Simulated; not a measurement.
# Photoemission of the MXene Ti3N2 with F ends, part 4 of 4

Wanted: the XPS lines and the band structure of the MXene Ti3N2 with F ends.

DFT, r2SCAN, plane-wave PAW, default files, scalar-relativistic.

So far, work function, upper face (eV): step 2 (relaxing the atoms) 4.12; step 3 (layer-resolved bands, DOS and potential) 4.14.

### Step 5. Density and potential on the grid

System of this step: Ti3N2F2. The cell holds 7 atoms: 2 F, 3 Ti and 2 N. Its edges and angles: a = 3.025 Å, b = 3.025 Å, c = 22.300 Å, α = 90.0°, β = 90.0°, γ = 120.0°. It derives from Ti3N2. How the cell was made: MXene sheet; termination: F; lattice typed at the start. Regions: L1, 1 atom (1 F); L2, 1 atom (1 Ti); L3, 1 atom (1 N); in, 2 atoms (1 Ti and 1 N); rest, 2 atoms (1 Ti and 1 F). Vacuum lies along c.

The density, the localisation function and the potential are written on the grid, to look at the bonding.

The input, input.yaml:

```yaml
crystal:
  lattice:
    - [3.024564953, 0.0, 0.0]
    - [-1.5122824765, 2.6193500847, 0.0]
    - [0.0, 0.0, 22.3]
  atoms:
    - { symbol: F, position: [0.6666666667, 0.3333333333, 0.6591746852] }
    - { symbol: Ti, position: [0.3333333333, 0.6666666667, 0.6039832549], spin: -0.6 }
    - { symbol: "N", position: [0.0, 0.0, 0.555886707] }
    - { symbol: Ti, position: [0.6666666667, 0.3333333333, 0.5], spin: -0.6 }
    - { symbol: "N", position: [0.3333333333, 0.6666666667, 0.444113293] }
    - { symbol: Ti, position: [0.0, 0.0, 0.3960167451], spin: -0.6 }
    - { symbol: F, position: [0.6666666667, 0.3333333333, 0.3408253148] }
magnetization:
  spin_polarized: true
kpoints:
  mp_grid: { grid: [18, 18, 1] }
scf:
  occupations: { method: fermi_dirac, width: 0.05 }
  n_extra_bands: 8
hamiltonian:
  xc: r2scan
  pseudopotentials: { kind: paw }
output:
  forces: true
  write_density: true
  write_potential: true
  elf: true
  volumetric_format: npy
```

Launch:

```bash
dft run input.yaml --threads 8 --pin off --max-ram 12288MiB --backend cpu --events-out ev --progress --plain --runs-dir out
```

Numbers of over 12 decimals in the logs are rounded to 6 here.

Output:

```text
[...]
Crystal: 7 atoms, lattice volume = 176.669 Å³
Basis set: ecut = 500 eV, 4533 PW (Γ), exchange–correlation on 96×96×720 points (64 copies of the dense FFT grid, shifted against one another)
Bands: 38, of which v1, the nominal top of the filled ones, is band 30 counted from 1 (29 counted from 0)
Symmetry: 12 space group operations
[...]
k-points: 37 of 324
[...]
Starting moments: Σ|m| = 1.8 μB on 3 of 7 sites
[...]
SCF iter   1: F=—  HF=-9920.891908 eV  |F-HF|=—  |Δ(HF+E_count)|=         —  Δρ=5.88e-2 (↑5.00e-2 ↓5.88e-2)  dr2=2.96e1  dr2_τ=5.56e-1  dr2_m=1.80e-1  M=-0.833 μB ∫|m|=0.881 μB  β_m=0.56  ethr=3.10e-3  ⟨swp⟩=8.4  Hψ=13778  notcnv=0
[...]
SCF iter  17: F=-9913.592954 eV  HF=-9913.592954 eV  |F-HF|=6.39e-9  |Δ(HF+E_count)|=   1.36e-8  Δρ=4.94e-7 (↑4.80e-7 ↓4.94e-7)  dr2=1.10e-9  dr2_τ=1.38e-11  dr2_m=7.04e-11  M=-1.156 μB ∫|m|=1.549 μB  ethr=5.75e-12  ⟨swp⟩=8.6  Hψ=16087  notcnv=0
SCF 1 converged in 17 iterations: F = -9913.592954 eV  dr2 = 1.10e-9
[...]
SCF converged after 17 iterations
Magnetization: -1.1556 μB (29.4222 up, 30.5778 down)
Absolute magnetization: 1.5498 μB (∫|ρ↑−ρ↓|, with the PAW one-centre terms)
[...]
Per-site moments (μB) at R_I (Å): [(-0.014141, 0.881257), (-0.445011, 0.845343), (-0.018744, 0.845343), (0.142114, 0.884957), (-0.018744, 0.845343), (-0.445011, 0.845343), (-0.014141, 0.881257)]
Free energy (F): -9913.592954 eV
[...]
Internal energy: -9913.566553 eV  (E = F + TS)
E sigma→0 (E₀):  -9913.579753 eV
Entropy (-TS):   -0.026401 eV (-3.772 meV/atom)
Fermi energy:    3.402370 eV
[...]
--- Forces (eV/Å), atoms counted from 1 ---
  atom   1  F     -0.00000000    -0.00000000     0.00951593
  atom   2  Ti     0.00000000     0.00000000    -0.04598867
  atom   3  N     -0.00000000    -0.00000000     0.02553590
  atom   4  Ti     0.00000000     0.00000000     0.00000000
  atom   5  N      0.00000000     0.00000000    -0.02553590
  atom   6  Ti    -0.00000000    -0.00000000     0.04598867
  atom   7  F      0.00000000     0.00000000    -0.00951593
  max |Σ_I F_I| component: 2.78e-17 eV/Å
--- Band table (eV; the first three rows and the last of 74) ---
  k-point 0 ↑: bands = [... 26 lower, -0.8184, -0.8184, 2.9504, 2.9504, 3.1282, 4.2415, 4.2415, 4.5675, ... 4 higher]
  k-point 1 ↑: bands = [... 26 lower, -0.9464, -0.8611, 2.8748, 3.0107, 3.1580, 4.2063, 4.2723, 4.4713, ... 4 higher]
  k-point 2 ↑: bands = [... 26 lower, -1.1855, -0.9727, 2.6299, 3.1821, 3.2848, 4.1421, 4.3622, 4.4192, ... 4 higher]
  k-point 36 ↓: bands = [... 26 lower, -2.2169, -2.2169, 3.2746, 3.2746, 3.5789, 3.9086, 3.9086, 3.9675, ... 4 higher]
```

Run time: 48 s. Hardware: 8 threads of Arm Neoverse N1, shared host; peak memory 1.5 GiB; 5.7 min of CPU time.

Spin density in the ca plane at fractional y = 0.333, with atoms of F and Ti within 0.2 Å of it.

Values in units of 1e-2 e/Å³, 5 rows by 16 columns, each cell a mean:
```
 0.0  0.0  0.0  0.0  0.0  0.0 -0.4 -1.2 -0.6  2.8  2.6 -0.7 -1.0 -0.4  0.0  0.0
 0.0  0.0  0.0  0.0  0.0 -0.2 -1.8 -0.5  0.0  8.2  7.6 -0.1 -0.4 -1.9 -0.2  0.0
 0.0  0.0  0.0  0.0  0.0 -0.1 -0.5 -1.1 -0.6  3.0  2.7 -0.8 -1.1 -0.4  0.0  0.0
 0.0  0.0  0.0  0.0  0.0  0.0 -0.8 -3.7 -1.3  0.3  0.2 -1.3 -3.9 -0.6  0.0  0.0
 0.0  0.0  0.0  0.0  0.0  0.0 -0.8 -3.9 -1.3  0.2  0.2 -1.4 -3.8 -0.6  0.0  0.0
```
Columns run along c (16.0 Å, from fractional 0.06 to 0.78 of the cell), rows up along a (3.0 Å). Atoms in or near the plane, at fractional coordinates: F at (0.66, 0.67), Ti at (0.50, 0.67), F at (0.34, 0.67).

ELF in the ca plane at fractional y = 0.333, with atoms of F and Ti within 0.2 Å of it. It is the smooth field of the valence electrons, not physical close to the nuclei.

Ten even steps from '0' (0.00) to '9' (0.82), each cell a mean:
```
00000000000000258983112431453134211489752000
00000000000001489998211214656412113899973100
00000000000001589679411116415511114977984100
00000000000001479997212214766312113899973100
00000000000000247872012441343144211378741000
00000000000000001210112675212575222112100000
00000000000000000001322686313786223100000000
00000000000000012320112574112475211023210000
```
Columns run along c (16.0 Å, from fractional 0.06 to 0.78 of the cell), rows up along a (3.0 Å). Atoms in or near the plane, at fractional coordinates: F at (0.66, 0.67), Ti at (0.50, 0.67), F at (0.34, 0.67).

Electrostatic potential energy in the ca plane at fractional y = 0.333, with atoms of F and Ti within 0.2 Å of it. With pseudopotentials it is smooth inside the atoms' cores, unlike the true potential.

Ten even steps from '0' (-36 eV) to '9' (8 eV), each cell a mean:
```
99999999999999999998778778886423688877877899
99999999999999999993006888873000378888610399
99999999999999999981005888872000278888500189
99999999999999999994017888874101478888710499
99999999999999999999888778887434788877888999
99999999999999999999987657888878888755789999
99999999999999999999986546788888887655689999
99999999999999999999987667888777888766789999
```
Columns run along c (16.0 Å, from fractional 0.01 to 0.73 of the cell; values clipped at the 3rd and 97th percentile), rows up along a (3.0 Å). Atoms in or near the plane, at fractional coordinates: F at (0.66, 0.67), Ti at (0.50, 0.67), F at (0.34, 0.67).

### Step 6. Outcome

```
work function : 4.14 eV
```

The Fermi level of the MXene Ti3N2 with F ends lies 4.14 eV below the vacuum. A full set of core levels wasn't obtained: the run with holes didn't end in its time. At 21.2 eV the valence spectrum has its highest listed peaks within 10.8 eV at 5.7 eV (N 2p), 7.2 eV (N 2p) and 8.0 eV (F 2p). At 1486.7 eV the valence spectrum has its highest listed peaks within 13 eV at 5.7 eV (mixed, Ti 3d leading), 7.2 eV (mixed, F 2p leading) and 8.0 eV (F 2p), and the deeper F 2s line at 27.4 eV is higher still. The shell named is the one with most of the intensity, cross sections included, not always the one with most states there. In the main run, from 1486.7 eV towards hard X-rays the F 2s share grows by 9 points, as its cross section falls more slowly with photon energy than those of the shells it gains on. The state is magnetic, reached from one typed start; no other magnetic start was tried. Small or evenly spaced maxima in the DOS and spectra can be ripples of the k-mesh. r²SCAN tends to overstate moments in itinerant metals.

[Logs are printed without paths, hosts, clocks, repeated set-up lines and the standing remarks that a program may print on its own settings, such as how far it seeks lower states.]

[Hosts, paths, dates, database ids (printed as entryN), source tags and the programs' standing remarks are cut or masked in the printed files.]

[Maps of the electrostatic potential energy from the program leave out the sawtooth potential of an applied field or a dipole correction, so their vacuum need not be flat; work functions include it.]
